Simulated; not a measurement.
**KBr: optical spectrum from first principles**

What colour and refractive index does KBr have at this level of theory?

Main program and level: unnamed code; DFT, PBE, plane-wave PAW, default files, scalar-relativistic, independent-particle optical response without local fields.

### 1. The structure

The structure is cubic, space group Fm-3m (No. 225). The conventional cell has a = 6.600 Å, b = 6.600 Å, c = 6.600 Å, α = 90.00°, β = 90.00°, γ = 90.00°. Br has 6 K at 3.30 Å nearest. Nearest to K lie 6 Br at 3.30 Å. Farther neighbours and most contacts between anions are not listed.

### 2. Ground state and bands

First the ground state: is it a metal or has it a gap?

This step: DFT, PBE, plane-wave PAW, default files, scalar-relativistic, ground state.

Input file input.yaml:

```yaml
crystal:
  lattice:
    - [0.0, 3.3, 3.3]
    - [3.3, 0.0, 3.3]
    - [3.3, 3.3, 0.0]
  atoms:
    - { symbol: Br, position: [0.5, 0.5, 0.5] }
    - { symbol: K, position: [0.0, 0.0, 0.0] }
kpoints:
  mp_grid: { grid: [6, 6, 6] }
  band_path:
    path:
      - [[0.0, 0.0, 0.0], [0.5, 0.0, 0.5], [0.5, 0.25, 0.75], [0.375, 0.375, 0.75], [0.0, 0.0, 0.0], [0.5, 0.5, 0.5], [0.625, 0.25, 0.625], [0.5, 0.25, 0.75], [0.5, 0.5, 0.5], [0.375, 0.375, 0.75]]
      - [[0.625, 0.25, 0.625], [0.5, 0.0, 0.5]]
    npoints: 7
scf:
  occupations: { method: fermi_dirac, width: 0.05 }
  n_extra_bands: 6
hamiltonian:
  xc: pbe
  pseudopotentials: { kind: paw }
output:
  forces: true
  stress: true
  populations: true
  write_bands: true
```

Command:

```console
$ dft run input.yaml --threads 2 --pin off --max-ram 5120MiB --backend cpu --events-out ev --progress --plain --runs-dir out
```

Numbers of over 12 decimals in the logs are rounded to 6 here.

The log of the run:

```text
scf.n_extra_bands = 6 over 8 filled bands (N_el = 16.0): the run solves 14 bands
Engine: dft, x86_64-unknown-linux-gnu
Pseudopotentials: kind: paw
Pseudopotential: Br, paw, valence charge 7, recommended cutoff 420 eV (normal), Br.paw
Pseudopotential: K, paw, valence charge 9, recommended cutoff 420 eV (normal), K.paw
Functional definition: PBE
  parameter kappa = 0.804
  parameter beta = 0.066725
  exchange = pbe_x(kappa = kappa, mu = beta*pi^2/3)
  correlation = pbe_c(beta = beta)
Crystal: 2 atoms, lattice volume = 71.874 Å³
Basis set: ecut = 420 eV, 1411 PW (Γ), exchange–correlation on 64×64×64 points (8 copies of the dense FFT grid, shifted against one another)
Bands: 14, of which v1, the nominal top of the filled ones, is band 8 counted from 1 (7 counted from 0)
Symmetry: 48 space group operations
Space group: Fm-3m (ITA 225), of the structure as read, at distance tolerance 4.2e-5 Å
k-points: 16 of 216
Non-local potential: Br, projectors of the file, l = 0: 2, l = 1: 2, l = 2: 2
Non-local potential: K, projectors of the file, l = 0: 3, l = 1: 2, l = 2: 2
PAW form: soft (Blöchl's): semilocal exchange-correlation on the pseudo side does not see the compensation charge
PAW one-centre angular grid: Br, 110 points (default); XC on 64 Gauss nodes
PAW one-centre angular grid: K, 110 points (default); XC on 64 Gauss nodes
Initial density: superposition of atomic densities (neutral atoms: chi_scale 0, normalization atom), corrected by the library's trained network
Initial wavefunctions: pseudopotential atomic-orbital guess
Functional: x = pbe(κ = 0.804, μ = 0.219515), c = pbe(β = 0.066725)
SCF iter   1: F=—  HF=-4324.496605 eV  |F-HF|=—  |Δ(HF+E_count)|=         —  Δρ=1.54e-4  dr2=1.23e-5  ethr=1.77e-3  ⟨swp⟩=7.1  Hψ=1526  notcnv=0
preconditioner: auto → none  [insulator: Δε(μ)=4.426 eV  Ē_g=15.403 eV  σ=0.050 eV  W_gap=1.00  n_scr=14 (ndim 8)  ℏωp=16.4 eV  f_vac=0.056  D(μ)=0.00/eV (n_scr^D=0)  ε∞_Penn≈2.1]
SCF iter   2: F=—  HF=-4324.496532 eV  |F-HF|=—  |Δ(HF+E_count)|=   7.31e-5  Δρ=1.96e-4  dr2=4.47e-5  ethr=7.67e-8  ⟨swp⟩=3.3  Hψ=622  notcnv=0
SCF iter   3: F=—  HF=-4324.496527 eV  |F-HF|=—  |Δ(HF+E_count)|=   5.34e-6  Δρ=5.76e-5  dr2=1.81e-6  ethr=7.67e-8  ⟨swp⟩=2.0  Hψ=312  notcnv=0
SCF iter   4: F=—  HF=-4324.496531 eV  |F-HF|=—  |Δ(HF+E_count)|=   4.74e-6  Δρ=2.13e-5  dr2=2.17e-7  ethr=1.13e-8  ⟨swp⟩=2.0  Hψ=312  notcnv=0
SCF iter   5: F=—  HF=-4324.496532 eV  |F-HF|=—  |Δ(HF+E_count)|=   7.50e-7  Δρ=9.56e-6  dr2=1.04e-7  ethr=1.36e-9  ⟨swp⟩=2.0  Hψ=248  notcnv=0
SCF iter   6: F=-4324.496532 eV  HF=-4324.496532 eV  |F-HF|=7.45e-9  |Δ(HF+E_count)|=   4.95e-9  Δρ=2.89e-6  dr2=1.00e-8  ethr=6.25e-10  ⟨swp⟩=7.2  Hψ=1136  notcnv=0
SCF 1 converged in 6 iterations: F = -4324.496532 eV  dr2 = 1.00e-8
  greatest PAW one-centre occupation: 0.987 electrons in one spin orbital (limit 2), on the K atom at site 1 (counted from 0), in its partial waves of l = 0
NSCF: frozen V_eff on 72 k-points
SCF converged after 6 iterations
Free energy (F): -4324.496532 eV
Harris-Foulkes:  -4324.496532 eV  (|F-HF|=7.45e-9)
Internal energy: -4324.496532 eV  (E = F + TS)
E sigma→0 (E₀):  -4324.496532 eV
Fermi energy:    3.342497 eV
--- Per-component energies (eV) ---
  E_band       = -133.512092
  E_kinetic    = 388.472039
  E_local      = -838.835161  (includes V_loc(G=0)·N_el)
  E_nonlocal   = 82.863998
  E_hartree    = 271.999590
  E_xc         = -400.625270
  E_vxc        = -269.645571  (∫ρ·V_xc dr)
  E_paw        = -3028.385878  (= ΣΔE_a)
  E_vpaw       = -40.364796  (= ΣTr[D̂ρ^β])
  E_aug_tail   = -0.000004  (compensation charges beyond the density's cutoff)
  E_ewald      = -799.985846
  E_smearing   = -0.000000  (= −TS)
  E_closure    = 0.000000  (closes the sum)
  Σ components = -4324.496532   (vs F -4324.496532, Δ=0.00e0)
--- Forces (eV/Å), atoms counted from 1 ---
  atom   1  Br     0.00000000     0.00000000    -0.00000000
  atom   2  K     -0.00000000     0.00000000     0.00000000
  max |Σ_I F_I| component: 1.29e-29 eV/Å
--- Stress (GPa, compression-positive) ---
        0.717913      -0.000000       0.000000
       -0.000000       0.717913       0.000000
        0.000000      -0.000000       0.717913
  P = ⅓ Tr σ = 0.7179 GPa (7.179 kbar)
--- Band table (eV; the first three rows and the last of 16) ---
  k-point 0: bands = [... 4 lower, -10.1842, 1.0691, 1.0691, 1.0691, 5.5045, 8.6734, 8.6734, 8.6734, ... 2 higher]
  k-point 1: bands = [... 4 lower, -10.1157, 0.7038, 0.9804, 0.9804, 6.1605, 8.5336, 8.9962, 8.9962, ... 2 higher]
  k-point 2: bands = [... 4 lower, -9.9925, 0.1312, 0.8140, 0.8140, 7.2681, 8.7874, 9.8577, 9.8577, ... 2 higher]
  k-point 15: bands = [... 4 lower, -10.1193, 0.3624, 0.5929, 0.6213, 7.6651, 8.9937, 9.3619, 10.2984, ... 2 higher]
--- Löwdin populations: 2 sites ---
  site symbol       q [e]
     0     Br      7.6605
     1      K      8.2877
  spilling = 0.003233 (of n_electrons = 16.000000)
```

Elapsed: 3.7 s, on 2 threads of Intel Xeon Platinum 8375C at 2.90GHz (Ice Lake), shared host; peak memory 0.38 GiB; 3.6 s of CPU time.

Numbers from this step:

* free energy: -4324.4965 eV
* Fermi energy: 3.342 eV
* gap by band count: 4.435 eV
* electrons: 16
* symmetry operations: 48
* pressure: 0.7179 GPa
* gap on the k-mesh: 4.435 eV
* volume: 71.87 Å³
* gap on the path: 4.435 eV
* least direct gap on the path: 4.435 eV

There is a gap, 4.44 eV on the path, so no carriers' term is needed. The cell is left with a pressure of 0.7 GPa, as it stands unrelaxed at this level.

The electronic bands at the labelled points (eV, zero at the Fermi level; v1 is the highest filled band, c1 the lowest empty one):

```tsv
point	v3	v2	v1	c1	c2	c3	c4
Γ	-2.27	-2.27	-2.27	2.16	5.33	5.33	5.33
0.43 of the way	-2.89	-2.40	-2.40	3.34	4.44	6.42	6.42
X	-3.09	-2.56	-2.56	3.59	4.93	7.08	7.23
0.43 of the way	-3.04	-2.66	-2.63	3.91	5.28	6.63	7.18
W	-2.86	-2.86	-2.81	5.11	5.11	5.99	6.72
0.43 of the way	-2.93	-2.88	-2.69	4.61	5.70	5.93	6.81
K	-2.97	-2.91	-2.60	4.32	5.88	6.19	6.89
0.43 of the way	-3.13	-2.58	-2.56	4.22	5.05	6.33	6.68
Γ	-2.27	-2.27	-2.27	2.16	5.33	5.33	5.33
0.57 of the way	-3.07	-2.48	-2.48	3.65	5.29	6.23	6.23
L	-3.45	-2.61	-2.61	4.32	5.96	7.46	7.46
0.57 of the way	-3.24	-2.75	-2.61	4.66	5.63	6.65	7.16
U	-2.97	-2.91	-2.60	4.32	5.88	6.19	6.89
0.43 of the way	-2.95	-2.90	-2.66	4.49	5.88	5.91	6.84
W	-2.86	-2.86	-2.81	5.11	5.11	5.99	6.72
0.43 of the way	-3.18	-2.77	-2.65	4.83	5.43	6.46	6.96
L	-3.45	-2.61	-2.61	4.32	5.96	7.46	7.46
0.43 of the way	-3.33	-2.69	-2.61	4.57	5.72	6.91	7.33
K	-2.97	-2.91	-2.60	4.32	5.88	6.19	6.89
jump to U	-2.97	-2.91	-2.60	4.32	5.88	6.19	6.89
0.43 of the way	-3.05	-2.70	-2.58	3.86	5.27	6.75	7.20
X	-3.09	-2.56	-2.56	3.59	4.93	7.08	7.23
```

The electronic bands as a text plot (rows in eV, shown from -3.5 to 6.2 only):

```
    5.9 |+ +         +++++    ++  +  +  ++++  ++++++  ++++   +
    5.5 | +         ++ +  +    +++ ++  +    ++   +   +    +++ +
    5.1 |++       ++  +    ++++++++++++           +++          +
    4.7 |  +    ++   +++  ++                ++   +   +    +++   +
    4.3 |   +  +        ++  ++          ++++  +++     ++++   ++
    3.9 |    +++   ++                  +
    3.5 |       +++           +       +                        ++
    3.1 |   +                        +
    2.7 |  +                   +    +
    2.3 |++                     ++++
    1.9 |
    1.5 |
    1.1 |
    0.7 |
    0.3 |
   -0.1 |
   -0.5 |
   -0.9 |
   -1.3 |
   -1.7 |
   -2.1 |
   -2.5 |***********    ************************     ************
   -2.9 |   ***    *********  **     *      ***********   *****
   -3.3 |      ****       ****        ********      *********  **
         Γ       X    W  K        Γ      L     U  W     L   K|U X
```

### 3. Spectrum

With the density converged, the vertical transitions are summed over the zone.

This step: DFT, PBE, plane-wave PAW, default files, scalar-relativistic, independent-particle optical response without local fields.

input.yaml, the sections that differ from step 2:

```yaml
kpoints:
  mp_grid: { grid: [6, 6, 6] }
scf:
  occupations: { method: fixed }
output:
  optics:
    e_range: [0, 40]
    de: 0.05
    sigma: 0.2
    nscf_kmesh: { grid: [8, 8, 8] }
    bands: auto
# crystal, hamiltonian: as in step 2
```

The log of the run:

```text
[...]
Crystal: 2 atoms, lattice volume = 71.874 Å³
Basis set: ecut = 420 eV, 1411 PW (Γ)
Bands: 12, of which v1, the nominal top of the filled ones, is band 8 counted from 1 (7 counted from 0)
Symmetry: 48 space group operations
[...]
k-points: 16 of 216
[...]
SCF iter   1: F=—  HF=-4324.496678 eV  |F-HF|=—  |Δ(HF+E_count)|=         —  Δρ=1.66e-4  dr2=1.39e-5  ethr=1.77e-3  ⟨swp⟩=5.2  Hψ=1050  notcnv=0  defer=28
[...]
SCF iter  10: F=-4324.496606 eV  HF=-4324.496606 eV  |F-HF|=9.09e-13  |Δ(HF+E_count)|=  6.37e-12  Δρ=3.39e-9  dr2=4.06e-15  ethr=1.00e-12  ⟨swp⟩=4.4  Hψ=786  notcnv=0
SCF 1 converged in 10 iterations: F = -4324.496606 eV  dr2 = 4.06e-15
[...]
NSCF: frozen V_eff on 29 k-points
output.optics: what the bands over the 44 summed would add to eps1, eps2 and the energy-loss function is held between a lower and an upper bound (6 Lanczos steps). eps1, eps2 and their loss function (loss_summed_bands) are given on every row as the summed bands alone make them. Along an axis, on a row where the two bounds hold the loss function to about 1 % of the greater of itself and 0.5 % of |1/eps|, its cell (loss_completed) is given, with the completed eps1 and eps2 that it is formed of (a cell that is left empty reads nan in the table and null in the record). The two bounds hold it so along every axis on 587 of the 637 rows up to 31.800 eV; [rest of the remark cut]
SCF converged after 10 iterations
Free energy (F): -4324.496606 eV
[...]
Internal energy: -4324.496606 eV  (E = F + TS)
E sigma→0 (E₀):  -4324.496606 eV
Fermi energy:    1.069191 eV
[...]
--- Band table (eV; the first three rows and the last of 16) ---
  k-point 0: bands = [... 4 lower, -10.1842, 1.0692, 1.0692, 1.0692, 5.5046, 8.6735, 8.6735, 8.6735]
  k-point 1: bands = [... 4 lower, -10.1156, 0.7039, 0.9805, 0.9805, 6.1606, 8.5337, 8.9963, 8.9963]
  k-point 2: bands = [... 4 lower, -9.9925, 0.1313, 0.8141, 0.8141, 7.2682, 8.7875, 9.8578, 9.8578]
  k-point 15: bands = [... 4 lower, -10.1192, 0.3625, 0.5930, 0.6214, 7.6652, 8.9938, 9.3620, 10.2985]
```

It took 11 s on 2 threads; peak memory 0.58 GiB.

Read-outs, printed or worked out from the files:

- electronic dielectric constant ε∞, mean over x, y and z (by symmetry where fewer were run): 2.823
- absorption onset, first axis (α over 10⁴ cm⁻¹, or the direct gap if that lies higher): 4.435 eV
- main peak of Im epsilon, first axis: 9.237 eV
- centre of weight of the strongest loss peak in the window: 24.23 eV
- least direct gap on the mesh: 4.435 eV
- bands summed: 44
- spectra valid up to: 31.85 eV
- program's estimate of the k-sum error in Im epsilon: 0.05 %
- electrons in the f-sum: 13.41

The Im ε, any direction has structure finer than the step of the table below, so its rows give means over 1 eV, whole bins alone (the curve runs from 0 to 29.3 eV). Peaks (eV: height): 7.1: 4.82, 9.2: 4.86, 14.9: 2.03, 20.8: 2.22, 22.2: 1.80.

The Im ε, any direction by photon energy; means over each step:

photon energy (eV), Im ε, any direction and a bar:
```
        3       0.00 
        4       0.02 
        5       0.58 ####
        6       1.48 ###########
        7       4.21 ##############################
        8       2.56 ##################
        9       3.67 ##########################
       10       3.10 ######################
       11       1.08 ########
       12       0.90 ######
       13       0.59 ####
       14       0.82 ######
       15       1.56 ###########
       16       0.61 ####
       17       0.37 ###
       18       0.95 #######
       19       0.79 ######
       20       1.18 ########
       21       1.79 #############
       22       1.38 ##########
       23       0.83 ######
       24       0.35 ###
       25       0.35 ##
       26       0.27 ##
       27       0.12 #
       28       0.11 #
```

Re ε, any direction against photon energy:

photon energy (eV), Re ε, any direction and a bar from the least value:
```
        0       2.82 ###################
        1       2.85 ###################
        2       2.94 ###################
        3       3.11 ####################
        4       3.49 ######################
        5       4.07 ##########################
        6       4.88 ##############################
        7       3.58 #######################
        8       1.51 ###########
        9       2.95 ###################
       10      -0.55 
       11      -0.56 
       12       0.60 ######
       13       0.54 ######
       14       2.02 ##############
       15       0.27 #####
       16       0.36 #####
       17       1.11 #########
       18       1.17 ##########
       19       0.93 ########
       20       1.55 ############
       21       0.19 ####
       22       0.61 ######
       23      -0.02 ###
       24      -0.06 ###
       25       0.53 ######
       26       0.18 ####
       27       0.39 #####
       28       0.54 ######
       29       0.53 ######
```

Values under 1 per cm are given as 1. The absorption coefficient, any direction by photon energy:

photon energy (eV), log10 absorption coefficient, any direction (1/cm) and a bar:
```
     0.00        0.0 
     1.00        0.0 
     2.00        0.0 
     3.00        0.0 
     4.00        1.2 ######
     5.00        4.9 #######################
     6.00        5.2 #########################
     7.00        5.9 ############################
     8.00        5.8 ############################
     9.00        6.0 ############################
    10.00        6.1 #############################
    11.00        6.0 #############################
    12.00        5.8 ############################
    13.00        5.7 ###########################
    14.00        5.4 ##########################
    15.00        6.1 #############################
    16.00        5.9 ############################
    17.00        5.4 ##########################
    18.00        5.9 ############################
    19.00        5.9 ############################
    20.00        6.0 ############################
    21.00        6.3 ##############################
    22.00        6.2 ##############################
    23.00        6.2 #############################
    24.00        6.0 #############################
    25.00        5.7 ###########################
    26.00        5.8 ###########################
    27.00        5.4 ##########################
    28.00        5.3 #########################
    29.00        5.7 ###########################
```

Refractive index n and extinction k against photon energy:

```tsv
photon energy (eV)	n	k
0	1.68	0
1	1.69	0
2	1.71	0
3	1.76	0
4	1.87	4.1e-5
5	2.02	0.150
6	2.23	0.267
7	2.19	1.10
8	1.49	0.839
9	1.99	1.01
10	1.17	1.39
11	0.542	0.924
12	0.919	0.497
13	0.818	0.354
14	1.43	0.165
15	1.05	0.912
16	0.743	0.443
17	1.06	0.139
18	1.16	0.434
19	1.04	0.390
20	1.32	0.443
21	1.04	0.941
22	1.06	0.726
23	0.636	0.651
24	0.355	0.433
25	0.752	0.200
26	0.478	0.214
27	0.631	0.0903
28	0.737	0.0655
29	0.741	0.155
```

The reflectivity at normal incidence, any direction has structure finer than the step of the table below, so its rows give means over 1 eV, whole bins alone (the curve runs from 0 to 29.3 eV). Peaks (eV: height): 7.1: 23.2, 11.0: 32.9, 15.1: 18.1, 21.1: 18.1, 22.5: 28.4, 23.8: 33.2, 25.8: 18.5.

Reflectivity at normal incidence, any direction against photon energy; means over each step:

```tsv
photon energy (eV)	reflectivity at normal incidence, any direction (%)
1	6.56
2	6.93
3	7.66
4	9.33
5	11.7
6	15.5
7	21.9
8	14.1
9	19.8
10	28.8
11	26.9
12	6.75
13	5.12
14	4.46
15	13.9
16	6.78
17	1.12
18	4.15
19	3.36
20	5.53
21	15.4
22	15.2
23	22.0
24	27.3
25	7.14
26	13.6
27	5.73
28	2.55
```

(Part 1 of 2 ends here.)

[Logs are printed without paths, hosts, clocks, repeated set-up lines and the standing remarks that a program may print on its own settings, such as how far it seeks lower states.]

[Hosts, paths, dates, database ids (printed as entryN), source tags and the programs' standing remarks are cut or masked in the printed files.]
